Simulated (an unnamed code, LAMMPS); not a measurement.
# Aqueous N(CH3)4+ and OH-, 1.5 mol of salt per kg of water at 300 K (127 atoms): cheaper and dearer calculations compared, part 2 of 3

One fixed geometry of aqueous N(CH3)4+ and OH-, 1.5 mol of salt per kg of water at 300 K (127 atoms) is solved on a ladder of settings. A setting counts as converged where the r.m.s. difference of forces stays under 1 % of the r.m.s. force.

unnamed code; Kohn-Sham DFT, PBE+D3(BJ), PAW (set soft_2), plane waves.

The cell: 4 C, 1 N, 85 H and 37 O. The network of contacts between molecules at the start is that of the classical potential that made the cell. The density was typed from a rule of thumb and may lie off the real one at this temperature. Sampling is at Γ alone, for a cell whose shortest periodic width is 11 Å.

So far. Step 4 (Support functions low): Forces differ from the reference by 12 meV/Å r.m.s., 2.2 % of their size, over a tolerance of 1 %; the energy by -5.6 meV/atom and the pressure by -0.076 GPa. It took 70 s and 11 cycles; the reference's time can't be set against it, since the two runs asked for unlike analyses.

### Step 5. Cutoff 500 eV

A higher cutoff tests whether the basis of the reference is converged. It goes from 420 to 500 eV.

This step: Kohn-Sham DFT, PBE+D3(BJ), PAW (set soft_2), plane waves (unnamed code).

input.yaml reads:

```yaml
crystal:
  lattice:
    - [10.69876, 0.0, 0.0]
    - [0.0, 10.69876, 0.0]
    - [0.0, 0.0, 10.69876]
  atoms:
    [... the 127 atom lines of step 3 ...]
kpoints:
  mp_grid: { grid: [1, 1, 1] }
hamiltonian:
  xc: pbe
  dispersion: d3bj
scf:
  occupations: { method: fixed }
output:
  forces: true
  stress: true
  populations: true
  dos:
    method: { smearing: { sigma: 0.1 } }
    de: 0.1
    projected: { site_lists: { C: [C], H: [H], "N": ["N"], O: [O] } }
  eigenvalues: true
basis:
  ecutwfc: "500 eV"
```

Started as:

```
$ dft run input.yaml --threads 4 --pin off --max-ram 8192MiB --backend cpu --events-out ev --progress --plain --runs-dir out
```

Numbers of over 12 decimals in the logs are rounded to 6 here.

Output:

```text
[...]
Crystal: 127 atoms, lattice volume = 1224.617 Å³
Basis set: ecut = 500 eV, 31103 PW (Γ), exchange–correlation on 160×160×160 points (8 copies of the dense FFT grid, shifted against one another)
Bands: 291, of which v1, the nominal top of the filled ones, is band 164 counted from 1 (163 counted from 0)
Symmetry: 1 space group operations
[...]
k-points: 1
[...]
SCF iter   1: F=—  HF=-23752.953348 eV  |F-HF|=—  |Δ(HF+E_count)|=         —  Δρ=3.51e-3  dr2=1.59e-1  ethr=1.77e-3  ⟨swp⟩=5.0  Hψ=995  notcnv=0  defer=125
[...]
SCF iter   8: F=—  HF=-23752.881176 eV  |F-HF|=—  |Δ(HF+E_count)|=   8.12e-7  Δρ=6.17e-6  dr2=3.95e-7  ethr=6.48e-10  ⟨swp⟩=3.0  Hψ=332  notcnv=0  defer=124
SCF iter   9: F=-23752.881176 eV  HF=-23752.881176 eV  |F-HF|=1.07e-8  |Δ(HF+E_count)|=   6.44e-8  Δρ=1.64e-6  dr2=2.81e-8  ethr=3.05e-11  ⟨swp⟩=16.0  Hψ=2180  notcnv=0
SCF 1 converged in 9 iterations: F = -23752.881176 eV  dr2 = 2.81e-8
[...]
SCF converged after 9 iterations
Free energy (F): -23752.881176 eV
[...]
Internal energy: -23752.881176 eV  (E = F + TS)
E sigma→0 (E₀):  -23752.881176 eV
Fermi energy:    -1.729786 eV
[...]
Σ components = -23752.881176   (vs F -23752.881176, Δ=0.00e0)
--- Forces (eV/Å), atoms counted from 1 ---
  atom   1  C      1.72125460    -1.36321227    -0.58402202
  atom   2  N     -1.28366009    -0.93061511     1.32239648
  atom   3  C     -0.45305026     0.51661886     2.65636913
  atom   4  C      0.33915987    -1.64464829    -0.80006048
[...]
atom 127  H     -0.60116396    -0.59156393     0.22839241
  max |Σ_I F_I| component: 5.90e-5 eV/Å
--- Stress (GPa, compression-positive) ---
       -2.472784       0.434772       0.123377
        0.434773      -2.414234      -0.161027
        0.123376      -0.161027      -2.140071
  P = ⅓ Tr σ = -2.3424 GPa (-23.424 kbar)
--- Band table (eV) ---
[...]
--- Löwdin populations: 127 sites ---
  site symbol       q [e]
     0      C      4.3156
     1      N      4.8513
     2      C      4.3312
[...]
126      H      0.6550
  spilling = 0.011418 (of n_electrons = 328.000000)
```

Elapsed: 12 s, on 4 threads of Arm Neoverse V2, shared host; peak memory 1.7 GiB; 48 s of CPU time.

Forces differ from the reference by 5.8 meV/Å r.m.s., 1.1 % of their size, over a tolerance of 1 %; the energy by -3.8 meV/atom and the pressure by -0.035 GPa. This is the tighter run, so the reference isn't converged in this setting (nor is this run shown to be).

### Step 6. Cutoff 250 eV

A lower cutoff means fewer plane waves; the question is what that does to the forces. It goes from 420 to 250 eV.

input.yaml: that of step 5 with these lines changed.

```diff
@@ -17,5 +17,5 @@
   stress: true
-  populations: true
+  populations: intrinsic
   dos:
-    method: { smearing: { sigma: 0.1 } }
+    method: { smearing: { sigma: 0.15 } }
     de: 0.1
@@ -24,2 +24,2 @@
 basis:
-  ecutwfc: "500 eV"
+  ecutwfc: "250 eV"
```

Output:

```text
Warning: basis.ecutwfc = 250 eV is below the records' recommended 420 eV, and the density's cutoff is lower with it unless basis.ecutrho_ratio is high enough to keep the records' density cutoff: compare with a run at a higher cutoff
[...]
Crystal: 127 atoms, lattice volume = 1224.617 Å³
Basis set: ecut = 250 eV, 11067 PW (Γ), exchange–correlation on 120×120×120 points (8 copies of the dense FFT grid, shifted against one another)
Bands: 291, of which v1, the nominal top of the filled ones, is band 164 counted from 1 (163 counted from 0)
Symmetry: 1 space group operations
[...]
k-points: 1
[...]
SCF iter   1: F=—  HF=-23677.123405 eV  |F-HF|=—  |Δ(HF+E_count)|=         —  Δρ=4.13e-2  dr2=6.22e0  ethr=1.77e-3  ⟨swp⟩=4.0  Hψ=990  notcnv=0  defer=121
[...]
SCF iter  10: F=-23675.791763 eV  HF=-23675.791763 eV  |F-HF|=2.77e-8  |Δ(HF+E_count)|=   8.69e-9  Δρ=2.35e-6  dr2=5.70e-8  ethr=3.05e-11  ⟨swp⟩=16.0  Hψ=2018  notcnv=0
SCF 1 converged in 10 iterations: F = -23675.791763 eV  dr2 = 5.70e-8
[...]
SCF converged after 10 iterations
Free energy (F): -23675.791763 eV
[...]
Internal energy: -23675.791763 eV  (E = F + TS)
E sigma→0 (E₀):  -23675.791763 eV
Fermi energy:    -1.709383 eV
[...]
--- Forces (eV/Å), atoms counted from 1 ---
  atom   1  C      1.56470319    -1.15547785    -0.29397426
  atom   2  N     -1.21970426    -0.93324109     1.59740932
  atom   3  C     -0.09272259     0.24493360     2.61468004
  atom   4  C     -0.12105169    -1.91798735    -0.85632100
  atom   5  C      1.45312268     1.06207787    -0.86034250
  atom   6  H     -0.39137733     0.37016632     0.30500481
  atom   7  H     -0.51231052     0.26748032     0.21767523
  atom   8  H     -0.21182530     0.34551340    -0.31205626
  atom   9  H      0.44001128     0.94063396    -0.61375387
  atom  10  H     -0.05731277     0.01172724    -1.10853930
  atom  11  H     -0.46222921    -0.66725313    -0.30629144
  atom  12  H     -0.48965542     0.94315516    -0.28825257
  atom  13  H      0.01550800     0.64650345     0.28340220
  atom  14  H      0.36534303    -0.16317514     0.62932911
[...]
atom 126  O      0.26264308     0.52635110    -0.00841246
  atom 127  H     -0.36071859    -0.34496206     0.07154797
  max |Σ_I F_I| component: 1.13e-4 eV/Å
--- Stress (GPa, compression-positive) ---
       -3.418332       0.522164       0.233097
        0.522164      -3.123820      -0.202901
        0.233097      -0.202901      -3.238350
  P = ⅓ Tr σ = -3.2602 GPa (-32.602 kbar)
--- Band table (eV) ---
[...]
--- intrinsic populations: 127 sites ---
  site symbol       q [e]
     0      C      4.3887
     1      N      4.8934
     2      C      4.3993
[...]
126      H      0.6533
  spilling = 0.000000 (of n_electrons = 328.000000)
```

Wall time 6 s (4 threads); peak memory 0.8 GiB; 22 s of CPU time.

The program notes that the cutoff lies under the one recommended for these potentials.

Forces differ from the reference by 145 meV/Å r.m.s., 27 % of their size, far over a tolerance of 1 %; the energy by +603 meV/atom, the pressure by -0.95 GPa and the gap by -0.14 eV. The setting is coarser than the default on purpose.

### Step 7. Functional PBE0+D3(BJ)

PBE0 mixes in a quarter of exact exchange at all ranges. Besides, the parameters of the dispersion term change with the functional.

This step: Kohn-Sham DFT, PBE0+D3(BJ), PAW (set soft_2), plane waves (unnamed code).

input.yaml, the sections that differ from step 6:

```yaml
hamiltonian:
  xc: pbe0
  dispersion: d3bj
output:
  forces: true
  stress: true
  populations: true
  dos:
    method: { smearing: { sigma: 0.1 } }
    de: 0.1
    projected: { site_lists: { C: [C], H: [H], "N": ["N"], O: [O] } }
  eigenvalues: true
# crystal, kpoints, scf: as in step 6
# basis: removed
```

Output:

```text
Warning: output.stress: scf.convergence.dr2_threshold = 1e-7 eV (the SCF's general default) is looser than the 1.6e-9 eV advised for a printed stress (1e-10 eV for each atom of the cell: 127, of which 16 are counted). What an SCF threshold leaves in a stress goes as its square root, and in the free energy as the threshold itself, and one threshold admits the most on a small cell: [...]
Warning: output.stress: scf.exx.energy_threshold = 1e-6 eV is looser than the 1.6e-7 eV advised for a stress under a hybrid functional (1e-8 eV for each atom of the cell: 127, of which 16 are counted). Every SCF of the exchange loop can meet its threshold on dr2 while the loop round them stops early: [...]
[...]
davidson cushion auto → on  (no smearing: the cushion is to keep the highest requested band from converging to the state above it; pin scf.eigensolver.cushion to override)
Crystal: 127 atoms, lattice volume = 1224.617 Å³
Basis set: ecut = 420 eV, 23847 PW (Γ), exchange–correlation on 144×144×144 points (8 copies of the dense FFT grid, shifted against one another)
Bands: 291, of which v1, the nominal top of the filled ones, is band 164 counted from 1 (163 counted from 0)
Symmetry: 1 space group operations
[...]
k-points: 1
[...]
SCF iter   1: F=—  HF=-23752.099174 eV  |F-HF|=—  |Δ(HF+E_count)|=         —  Δρ=3.30e-3  dr2=1.55e-1  ethr=1.77e-3  ⟨swp⟩=9.0  Hψ=1613  notcnv=0
[...]
SCF iter   4: F=-23752.022589 eV  HF=-23752.023170 eV  |F-HF|=5.81e-4  |Δ(HF+E_count)|=   2.83e-3  Δρ=3.01e-4  dr2=8.53e-4  ethr=1.50e-6  ⟨swp⟩=3.0  Hψ=772  notcnv=0
SCF 1 stopped early in 4 iterations: F = -23752.022589 eV  dr2 = 8.53e-4
[...]
Exchange kernel: α = 0.2500, full range, Wigner–Seitz truncation, v(0) = 3922.9228 eV·Å³, q-mesh 1×1×1, nearest image of the exchange supercell L = 10.70 Å, pair-density grid 54×54×54, without the augmentation charges, whose exchange is taken in its separable form (sized by the pseudopotential files, 72×72×72 at the most)
Frozen-core exchange: fock
SCF iter   1: F=—  HF=-23749.982262 eV  |F-HF|=—  |Δ(HF+E_count)|=         —  Δρ=5.47e-3  dr2=2.58e-1  ethr=2.60e-6  ⟨swp⟩=10.0  Hψ=1565  notcnv=0
[...]
SCF iter   6: F=—  HF=-23750.025982 eV  |F-HF|=—  |Δ(HF+E_count)|=   1.93e-4  Δρ=9.52e-5  dr2=9.29e-5  ethr=1.51e-7  ⟨swp⟩=4.0  Hψ=812  notcnv=0
SCF iter   7: F=-23750.025962 eV  HF=-23750.025956 eV  |F-HF|=5.61e-6  |Δ(HF+E_count)|=   2.58e-5  Δρ=2.57e-5  dr2=7.42e-6  ethr=2.69e-8  ⟨swp⟩=4.0  Hψ=698  notcnv=0
SCF 2 stopped early in 7 iterations: F = -23750.025962 eV  dr2 = 7.42e-6
  Residual-converged pass: ⟨swp⟩=3.0  Hψ=661  notcnv=0  max |occ|·‖R‖ = 6.2e-6 eV (tolerance 6.7e-6 eV)  dr2=7.43e-6  dr2_onsite=2.81e-7  max |Δocc| = 0.0e0
[...]
hybrid outer 1: dexx = +1.370e-1 eV, tail = 1.50e-4 eV
[...]
Frozen-core exchange: fock
SCF iter   1: F=—  HF=-23750.025137 eV  |F-HF|=—  |Δ(HF+E_count)|=         —  Δρ=3.34e-5  dr2=7.22e-6  ethr=2.29e-7  ⟨swp⟩=7.0  Hψ=809  notcnv=0
[...]
SCF iter   4: F=-23750.025138 eV  HF=-23750.025138 eV  |F-HF|=2.17e-9  |Δ(HF+E_count)|=   3.93e-8  Δρ=6.79e-7  dr2=8.42e-9  ethr=7.21e-11  ⟨swp⟩=3.0  Hψ=759  notcnv=0
SCF 3 converged in 4 iterations: F = -23750.025138 eV  dr2 = 8.42e-9
[...]
hybrid outer 2: dexx = +2.340e-6 eV, tail = 4.94e-8 eV, Δε = 1.64e-3 eV (about 3.11e-5 eV left of the loop's levels), ΔF = 3.44e-3 eV/Å (tail 3.17e-4)
hybrid SCF converged: 2 outer / 11 inner (+4 warm-up), last move |dexx| = 2.34e-6 eV, tail = 4.94e-8 eV
[...]
Free energy (F): -23750.025138 eV
Frozen-core exchange: fock
[...]
Internal energy: -23750.025138 eV  (E = F + TS)
E sigma→0 (E₀):  -23750.025138 eV
Fermi energy:    -3.574296 eV
[...]
Σ components = -23750.025138   (vs F -23750.025138, Δ=0.00e0)
--- Forces (eV/Å), atoms counted from 1 ---
  atom   1  C      1.84649438    -1.54107418    -0.82106309
  atom   2  N     -1.36313977    -0.93243473     1.39044550
  atom   3  C     -0.61021080     0.61282377     2.71130775
  atom   4  C      0.44112992    -1.63165039    -0.77792987
[...]
atom 127  H     -0.22650428    -0.23103063    -0.01015470
  max |Σ_I F_I| component: 7.15e-4 eV/Å
--- Stress (GPa, compression-positive) ---
       -4.837642       0.466199       0.296332
        0.466199      -4.452924      -0.161949
        0.296332      -0.161949      -4.540685
  P = ⅓ Tr σ = -4.6104 GPa (-46.104 kbar)
--- Band table (eV) ---
[...]
--- Löwdin populations: 127 sites ---
  site symbol       q [e]
     0      C      4.3014
     1      N      4.8712
     2      C      4.3180
[...]
126      H      0.6553
  spilling = 0.011451 (of n_electrons = 328.000000)
```

The job ended after 2.2 min (4 threads; peak memory 2.9 GiB).

The program notes that the exchange threshold is loose for the stress and the SCF threshold is loose for the stress.

Forces differ from the reference by 336 meV/Å r.m.s., 62 % of their size; the pressure by -2.3 GPa and the gap by +2.6 eV. It took 2.2 min and 15 cycles; the reference's time can't be set against it, since the two runs asked for unlike analyses.

### Step 8. JTH PAW set (1380 eV)

The potentials are swapped, which tests an error that a higher cutoff doesn't remove. Both sets freeze the same number of core electrons. Besides, the cutoff goes from 420 to 1380 eV.

This step: Kohn-Sham DFT, PBE+D3(BJ), PAW (jth set), plane waves (unnamed code).

input.yaml: that of step 7 with these lines changed.

```diff
@@ -10,4 +10,5 @@
 hamiltonian:
-  xc: pbe0
+  xc: pbe
   dispersion: d3bj
+  pseudopotentials: { kind: paw, source: jth }
 scf:
@@ -19,3 +20,3 @@
   dos:
-    method: { smearing: { sigma: 0.1 } }
+    method: { smearing: { sigma: 0.15 } }
     de: 0.1
```

Output:

```text
Warning: <dir> the checks of this C dataset prove no rule for summing its radial tables, as where they were carried onto another mesh than they were made on, and Gregory's rule is taken, under which a leading mesh point left out moves its sums only by what lay on the interval it spanned. [...]
Warning: <dir> the checks of this N dataset prove no rule for summing its radial tables, as where they were carried onto another mesh than they were made on, and Gregory's rule is taken, under which a leading mesh point left out moves its sums only by what lay on the interval it spanned. [...]
Warning: <dir> the checks of this H dataset prove no rule for summing its radial tables, as where they were carried onto another mesh than they were made on, and Gregory's rule is taken, under which a leading mesh point left out moves its sums only by what lay on the interval it spanned. [...]
Warning: <dir> the checks of this O dataset prove no rule for summing its radial tables, as where they were carried onto another mesh than they were made on, and Gregory's rule is taken, under which a leading mesh point left out moves its sums only by what lay on the interval it spanned. [...]
[...]
Crystal: 127 atoms, lattice volume = 1224.617 Å³
Basis set: ecut = 1380 eV, 142945 PW (Γ), exchange–correlation on 384×384×384 points (8 copies of the dense FFT grid, shifted against one another)
Bands: 291, of which v1, the nominal top of the filled ones, is band 164 counted from 1 (163 counted from 0)
Symmetry: 1 space group operations
[...]
k-points: 1
[...]
SCF iter   1: F=—  HF=-23795.547811 eV  |F-HF|=—  |Δ(HF+E_count)|=         —  Δρ=1.18e-1  dr2=1.49e2  ethr=3.10e-3  ⟨swp⟩=5.0  Hψ=2959  notcnv=0  defer=125
[...]
SCF iter  10: F=—  HF=-23751.965908 eV  |F-HF|=—  |Δ(HF+E_count)|=   2.28e-6  Δρ=1.14e-5  dr2=1.28e-6  ethr=1.78e-9  ⟨swp⟩=2.0  Hψ=503  notcnv=0  defer=125
SCF iter  11: F=-23751.965908 eV  HF=-23751.965908 eV  |F-HF|=4.51e-8  |Δ(HF+E_count)|=   8.50e-8  Δρ=3.17e-6  dr2=9.86e-8  ethr=3.05e-11  ⟨swp⟩=37.0  Hψ=3702  notcnv=0
SCF 1 converged in 11 iterations: F = -23751.965908 eV  dr2 = 9.86e-8
[...]
SCF converged after 11 iterations
Free energy (F): -23751.965908 eV
[...]
Internal energy: -23751.965908 eV  (E = F + TS)
E sigma→0 (E₀):  -23751.965908 eV
Fermi energy:    -1.729822 eV
[...]
Σ components = -23751.965908   (vs F -23751.965908, Δ=0.00e0)
--- Forces (eV/Å), atoms counted from 1 ---
  atom   1  C      1.72656871    -1.38314527    -0.61388529
  atom   2  N     -1.28428991    -0.93276110     1.32038272
  atom   3  C     -0.48480004     0.54070238     2.64595766
  atom   4  C      0.37264651    -1.61787521    -0.79236815
[...]
atom 127  H     -0.67565370    -0.66589594     0.27774216
  max |Σ_I F_I| component: 1.04e-4 eV/Å
--- Stress (GPa, compression-positive) ---
       -2.307588       0.434009       0.099250
        0.434009      -2.275519      -0.162800
        0.099250      -0.162800      -1.984850
  P = ⅓ Tr σ = -2.1893 GPa (-21.893 kbar)
--- Band table (eV) ---
[...]
--- Löwdin populations: 127 sites ---
  site symbol       q [e]
     0      C      4.3060
     1      N      4.8523
     2      C      4.3218
[...]
126      H      0.6539
  spilling = 0.011761 (of n_electrons = 328.000000)
```

Wall time 1.8 min (4 threads); peak memory 7 GiB; 7.1 min of CPU time.

The program notes that it cut back its work space to fit the memory limit. Further notices: radial quadrature taken.

Keys that differ from the reference: hamiltonian.pseudopotentials.kind = "paw" and hamiltonian.pseudopotentials.source = "jth".

Forces differ from the reference by 27 meV/Å r.m.s., 5.0 % of their size; the pressure by +0.12 GPa and the gap by -0.0079 eV. It took 1.8 min and 11 cycles; the reference's time can't be set against it, since the two runs asked for unlike analyses.

### Step 9. Support functions medium

The cell is solved in localised support functions. Besides, the program derives a nominal cutoff of 464 eV for this run, against the reference's 420.

This step: Kohn-Sham DFT, PBE+D3(BJ), PAW (set soft_2), localised support functions (medium) (unnamed code).

input.yaml, the sections that differ from step 8:

```yaml
hamiltonian:
  xc: pbe
  dispersion: d3bj
scf:
  occupations: { method: fixed }
  eigensolver: { kind: { support_functions: { accuracy: medium } } }
  max_iter: 150
output:
  forces: true
  stress: true
  populations: true
  dos:
    method: { smearing: { sigma: 0.1 } }
    de: 0.1
    projected: { site_lists: { C: [C], H: [H], "N": ["N"], O: [O] } }
  eigenvalues: true
# crystal, kpoints: as in step 8
```

Output:

```text
[...]
Warning: basis.ecutwfc = 464 eV, auto-derived: no grid that the accuracy of the support functions lays serves the files at the lower one that their records recommend; a deck with other species or settings can derive another value
[...]
Crystal: 127 atoms, lattice volume = 1224.617 Å³
Basis set: ecut = 464 eV, 27825 PW (Γ), exchange–correlation on 160×160×160 points (8 copies of the dense FFT grid, shifted against one another)
Bands: 197, of which v1, the nominal top of the filled ones, is band 164 counted from 1 (163 counted from 0)
Symmetry: 1 space group operations
k-points: 1
[...]
SCF iter   1: F=—  HF=-23755.465122 eV  |F-HF|=—  |Δ(HF+E_count)|=         —  Δρ=1.02e-1  dr2=1.09e2  ethr=1.00e-1
[...]
SCF iter  12: F=—  HF=-23753.103024 eV  |F-HF|=—  |Δ(HF+E_count)|=   1.47e-3  Δρ=1.18e-5  dr2=2.70e-6  ethr=2.87e-9  κ⁻¹=1.7e-5(r=7)
SCF iter  13: F=-23753.104180 eV  HF=-23753.104180 eV  |F-HF|=1.01e-7  |Δ(HF+E_count)|=   1.16e-3  Δρ=4.85e-6  dr2=4.60e-7  ethr=8.23e-10
SCF 1 converged in 13 iterations: F = -23753.117533 eV  dr2 = 4.60e-7
[...]
SCF converged after 13 iterations
[...]
Free energy (F): -23753.117533 eV
[...]
Internal energy: -23753.117533 eV  (E = F + TS)
E sigma→0 (E₀):  -23753.117533 eV
Fermi energy:    -1.729795 eV
[...]
Σ components = -23753.117533   (vs F -23753.117533, Δ=0.00e0)
--- Forces (eV/Å), atoms counted from 1 ---
  atom   1  C      1.72145520    -1.36330750    -0.58377978
  atom   2  N     -1.28380330    -0.93094624     1.32275546
  atom   3  C     -0.45269969     0.51577215     2.65723341
  atom   4  C      0.33861790    -1.64522590    -0.80023597
[...]
atom 127  H     -0.58899040    -0.58073843     0.22040755
  max |Σ_I F_I| component: 6.95e-4 eV/Å
--- Stress (GPa, compression-positive) ---
       -2.514941       0.434294       0.126929
        0.434296      -2.449215      -0.160308
        0.126923      -0.160301      -2.183032
  P = ⅓ Tr σ = -2.3824 GPa (-23.824 kbar)
--- Band table (eV) ---
[...]
--- Löwdin populations: 127 sites ---
  site symbol       q [e]
     0      C      4.3156
     1      N      4.8513
     2      C      4.3312
[...]
126      H      0.6549
  spilling = 0.011405 (of n_electrons = 328.000000)
[...]
```

Run time: 78 s. Hardware: 4 threads; peak memory 2.3 GiB; 5 min of CPU time.

Keys that differ from the reference: support_functions.accuracy = "medium" and scf.max_iter = 150.

Forces differ from the reference by 12 meV/Å r.m.s., 2.2 % of their size, over a tolerance of 1 %; the energy by -5.6 meV/atom and the pressure by -0.075 GPa. It took 78 s and 13 cycles; the reference's time can't be set against it, since the two runs asked for unlike analyses.

(Continued in part 3 of 3.)

[Logs are printed without paths, hosts, clocks, repeated set-up lines and the standing remarks that a program may print on its own settings, such as how far it seeks lower states.]

[Hosts, paths, dates, database ids (printed as entryN), source tags and the programs' standing remarks are cut or masked in the printed files.]
